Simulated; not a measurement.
# HfN/AlN/NbN: conductance against the thickness of the layer, part 2 of 7

Wanted: T(E), the conductance and its decay constant for HfN/AlN/NbN. The lower electrode is HfN rock salt(111), the upper one NbN rock salt(111); the barrier is AlN wurtzite(0001) (whole bilayers). In the first transport cell, after relaxation, the nearest pair of electrode and barrier is N–Al at 2.53 Å, at a slant, at the lower face and Nb–N at 2.09 Å, along the normal, at the upper one. All share a net of side 3.13 Å, which strains the lower electrode by -2.3 %, the upper one by +0.1 % and the barrier by +0.0 %, against typed lattice constants near PBE's. The first steps treat the bulk electrodes alone.

PBE DFT, plane waves, PAW files (the session's first sound run).

So far: The structure; Layer spacing of the electrode, electrode HfN rock salt(111).

## Step 3: Layer spacing of the electrode, electrode NbN rock salt(111)

System of this step: NbN. It takes space group Fm-3m (No. 225, cubic). The conventional cell has a = 4.423 Å, b = 4.423 Å, c = 4.423 Å, α = 90.00°, β = 90.00°, γ = 90.00°. Nb has 6 N at 2.21 Å nearest. Nearest to N lie 6 Nb at 2.21 Å. Farther neighbours and most contacts between anions are not listed. That group holds within 0.01 Å; judged at 0.001 Å it is R-3m (No. 166).

The electrode is held to the junction's net and relaxed along the normal; its spacing is used for the ideal lead layers.

Input file input.yaml:

```yaml
crystal:
  lattice:
    - [3.13, 0.0, 0.0]
    - [-1.565, 2.7106595138, 0.0]
    - [0.0, 0.0, 7.6477977416]
  atoms:
    - { symbol: Nb, position: [0.0, 0.0, 0.0] }
    - { symbol: "N", position: [0.3333333333, 0.6666666667, 0.1666666667] }
    - { symbol: Nb, position: [0.6666666667, 0.3333333333, 0.3333333333] }
    - { symbol: "N", position: [0.0, 0.0, 0.5] }
    - { symbol: Nb, position: [0.3333333333, 0.6666666667, 0.6666666667] }
    - { symbol: "N", position: [0.6666666667, 0.3333333333, 0.8333333333] }
kpoints:
  mp_grid: { grid: [12, 12, 4] }
scf:
  occupations: { method: fermi_dirac, width: 0.1 }
  max_iter: 150
hamiltonian:
  xc: pbe
relax:
  f_tol: 0.01
  max_steps: 40
  cell: { fix: [a, b, angles] }
```

Launch:

```
dft run input.yaml --threads 4 --pin off --max-ram 12288MiB --backend cpu --events-out ev --progress --plain --runs-dir out
```

Numbers of over 12 decimals in the logs are rounded to 6 here.

The log of the run:

```text
[...]
Crystal: 6 atoms, lattice volume = 64.887 Å³
Basis set: ecut = 420 eV, 1249 PW (Γ), exchange–correlation on 48×48×108 points (8 copies of the dense FFT grid, shifted against one another)
Bands: 33, of which v1, the nominal top of the filled ones, is band 27 counted from 1 (26 counted from 0)
Symmetry: 36 space group operations
[...]
k-points: 69 of 576
[...]
SCF iter   1: F=—  HF=-14814.680452 eV  |F-HF|=—  |Δ(HF+E_count)|=         —  Δρ=1.97e-3  dr2=9.67e-4  ethr=1.77e-3  ⟨swp⟩=5.2  Hψ=19966  notcnv=0  defer=13
automatic band count: the SCF goes on with 39 bands, as 33 were too few: the levels above may hold too much charge
[...]
SCF iter   2: F=—  HF=-14814.680029 eV  |F-HF|=—  |Δ(HF+E_count)|=   4.23e-4  Δρ=1.25e-3  dr2=5.12e-4  ethr=1.79e-6  ⟨swp⟩=2.0  Hψ=4656  notcnv=0  defer=12
[...]
SCF iter   6: F=-14814.680310 eV  HF=-14814.680310 eV  |F-HF|=6.58e-10  |Δ(HF+E_count)|=   2.88e-8  Δρ=2.23e-6  dr2=1.64e-9  ethr=1.85e-10  ⟨swp⟩=4.0  Hψ=7263  notcnv=0
SCF 1 converged in 6 iterations: F = -14814.680310 eV  dr2 = 1.64e-9
[...]
relax step   1: F+E_penalty+E_count = -14814.68030978 eV  Δ(F+E_penalty+E_count) = +0.000e0 eV  max|allowed force component| = 8.602e-27 eV/Å  Δτ_max = 0.0000 Å  P = -0.164 GPa  Ω = 64.887 Å³  fix = [a, b, alpha, beta, gamma]  reactions: a -0.145, b -0.145 GPa  (6 SCF iters, dr2 threshold 1.00e-7 eV, accepted)
Crystal: 6 atoms, lattice volume = 64.843 Å³
Bands: 39, of which v1, the nominal top of the filled ones, is band 27 counted from 1 (26 counted from 0)
[...]
SCF iter   6: F=-14814.680440 eV  HF=-14814.680440 eV  |F-HF|=7.28e-12  |Δ(HF+E_count)|=  7.28e-12  Δρ=8.95e-8  dr2=3.58e-12  ethr=1.00e-12  ⟨swp⟩=1.0  Hψ=5659  notcnv=0
SCF 2 converged in 6 iterations: F = -14814.680440 eV  dr2 = 3.58e-12
relax step   2: F+E_penalty+E_count = -14814.68043996 eV  Δ(F+E_penalty+E_count) = -1.302e-4 eV  max|allowed force component| = 6.864e-27 eV/Å  Δτ_max = 0.0000 Å  P = +0.042 GPa  Ω = 64.843 Å³  energy of the carried Pulay correction = +1.144e-4 eV  fix = [a, b, alpha, beta, gamma]  reactions: a +0.020, b +0.020 GPa  (6 SCF iters, dr2 threshold 1.03e-7 eV, accepted)
Crystal: 6 atoms, lattice volume = 64.856 Å³
[...]
SCF iter   6: F=-14814.680409 eV  HF=-14814.680409 eV  |F-HF|=1.82e-12  |Δ(HF+E_count)|=  1.82e-12  Δρ=2.40e-8  dr2=3.29e-13  ethr=1.00e-12  ⟨swp⟩=1.0  Hψ=5659  notcnv=0
SCF 3 converged in 6 iterations: F = -14814.680409 eV  dr2 = 3.29e-13
relax step   3: F+E_penalty+E_count = -14814.68040922 eV  Δ(F+E_penalty+E_count) = +3.074e-5 eV  max|allowed force component| = 8.793e-27 eV/Å  Δτ_max = 0.0000 Å  P = -0.020 GPa  Ω = 64.856 Å³  energy of the carried Pulay correction = +8.020e-5 eV  fix = [a, b, alpha, beta, gamma]  reactions: a -0.029, b -0.029 GPa  (6 SCF iters, dr2 threshold 1.87e-8 eV, accepted)
[...]
SCF iter   1: F=—  HF=-14814.680298 eV  |F-HF|=—  |Δ(HF+E_count)|=         —  Δρ=3.13e-6  dr2=1.48e-9  ethr=1.11e-7  ⟨swp⟩=2.7  Hψ=16514  notcnv=0
eigensolver tolerance schedule: the retry pair's looser diagonalisation over-reported the residual by 40494.50 of it (diagonalisation noise at an unbounded share of the residual, at the tolerance the schedule requests for it); recorded, not acted on — ethr = c·dr2/N_el stays at c = 1.0e-1
SCF iter   2: F=—  HF=-14814.680336 eV  |F-HF|=—  |Δ(HF+E_count)|=   3.77e-5  Δρ=1.63e-6  dr2=2.15e-10  ethr=2.74e-12  ⟨swp⟩=3.2  Hψ=6241  notcnv=0
[...]
SCF iter   7: F=-14814.680336 eV  HF=-14814.680336 eV  |F-HF|=5.46e-12  |Δ(HF+E_count)|=  5.46e-12  Δρ=1.91e-9  dr2=1.59e-15  ethr=1.00e-12  ⟨swp⟩=1.4  Hψ=5713  notcnv=0
SCF 4 converged in 7 iterations: F = -14814.680336 eV  dr2 = 1.59e-15
relax step   4: F+E_penalty+E_count = -14814.68033554 eV  Δ(F+E_penalty+E_count) = +7.368e-5 eV  max|allowed force component| = 1.029e-27 eV/Å  Δτ_max = 0.0000 Å  P = -0.021 GPa  Ω = 64.856 Å³  fix = [a, b, alpha, beta, gamma]  reactions: a -0.030, b -0.030 GPa  stress off target by 3.31e-3 GPa on what of the cell is left free  SCF on the basis re-selected at this cell (its energy is not comparable with the rows above)  (7 SCF iters)
basis re-selected at this cell: Δ(F+E_penalty+E_count) = +7.368e-5 eV, ΔP = -0.002 GPa vs the last step (what re-selecting the basis moved, of the pressure what is left beyond the Pulay correction that the steps carried, after the strain that the cell walked since its last selection, with what the two solves' SCF thresholds leave and, on support functions, any second-order correction that the steps lacked; it is no m [...]
SCF converged after 7 iterations
Free energy (F): -14814.680336 eV
[...]
Internal energy: -14814.583946 eV  (E = F + TS)
E sigma→0 (E₀):  -14814.632141 eV
Entropy (-TS):   -0.096390 eV (-16.065 meV/atom)
Fermi energy:    20.144103 eV
[...]
--- Stress (GPa, compression-positive) ---
       -0.030466       0.000000      -0.000000
        0.000000      -0.030466      -0.000000
       -0.000000      -0.000000      -0.003309
  P = ⅓ Tr σ = -0.0214 GPa (-0.214 kbar)
--- Relaxed structure (3 steps of the walk, 3 accepted, 1 SCFs on fresh bases) ---
[...]
cell:  # Å, volume = 64.8563 Å³
    - [3.130000, 0, 0]
    - [-1.565000, 2.710660, 0]
    - [0, 0, 7.644216]
  atoms:
    - { symbol: Nb, position: [0, 0, 0] }
    - { symbol: N, position: [0.333333, 0.666667, 0.166667] }
    - { symbol: Nb, position: [0.666667, 0.333333, 0.333333] }
    - { symbol: N, position: [0, 0, 0.5] }
    - { symbol: Nb, position: [0.333333, 0.666667, 0.666667] }
    - { symbol: N, position: [0.666667, 0.333333, 0.833333] }
```

The job ended after 7.4 s (4 threads of Arm Neoverse V1, shared host; peak memory 0.47 GiB).

Relaxation path:

| step | energy less that of the first step (eV) | largest force component (eV/Å) | pressure (GPa) | volume (Å³) |
| --- | --- | --- | --- | --- |
| 1 | 0.0000 | 0.0000 | -0.16 | 64.89 |
| 2 | -0.0001 | 0.0000 | 0.04 | 64.84 |
| 3 | -0.0001 | 0.0000 | -0.02 | 64.86 |
| 4* | 0.0000 | 0.0000 | -0.02 | 64.86 |

Relaxation steps marked * repeat the geometry before them on a plane-wave basis chosen anew for their cell, so energy and pressure can jump there.

The run keeps the 36 symmetry operations that it works with, so distortions that break them were not tested.

| cell as run | before | after | change |
| --- | --- | --- | --- |
| a (Å) | 3.130 | 3.130 | -0.0 % |
| b (Å) | 3.130 | 3.130 | -0.0 % |
| c (Å) | 7.648 | 7.644 | -0.0 % |
| volume (Å³/atom) | 10.81 | 10.81 | -0.0 % |

The relaxed structure:

```xyz
6
Lattice="3.1300 0.0000 0.0000 -1.5650 2.7107 0.0000 0.0000 0.0000 7.6442" Properties=species:S:1:pos:R:3 pbc="T T T"
Nb    0.0000    0.0000    0.0000
N     0.0000    1.8071    1.2740
Nb    1.5650    0.9036    2.5481
N     0.0000    0.0000    3.8221
Nb    0.0000    1.8071    5.0961
N     1.5650    0.9036    6.3702
```

This step gave:

- free energy: -14814.6803 eV
- Fermi energy: 20.14 eV
- pressure: -0.02141 GPa

The cell shrank by 0.0 % in volume.

(Part 2 of 7 ends here.)

[Logs are printed without paths, hosts, clocks, repeated set-up lines and the standing remarks that a program may print on its own settings, such as how far it seeks lower states.]

[Hosts, paths, dates, database ids (printed as entryN), source tags and the programs' standing remarks are cut or masked in the printed files.]
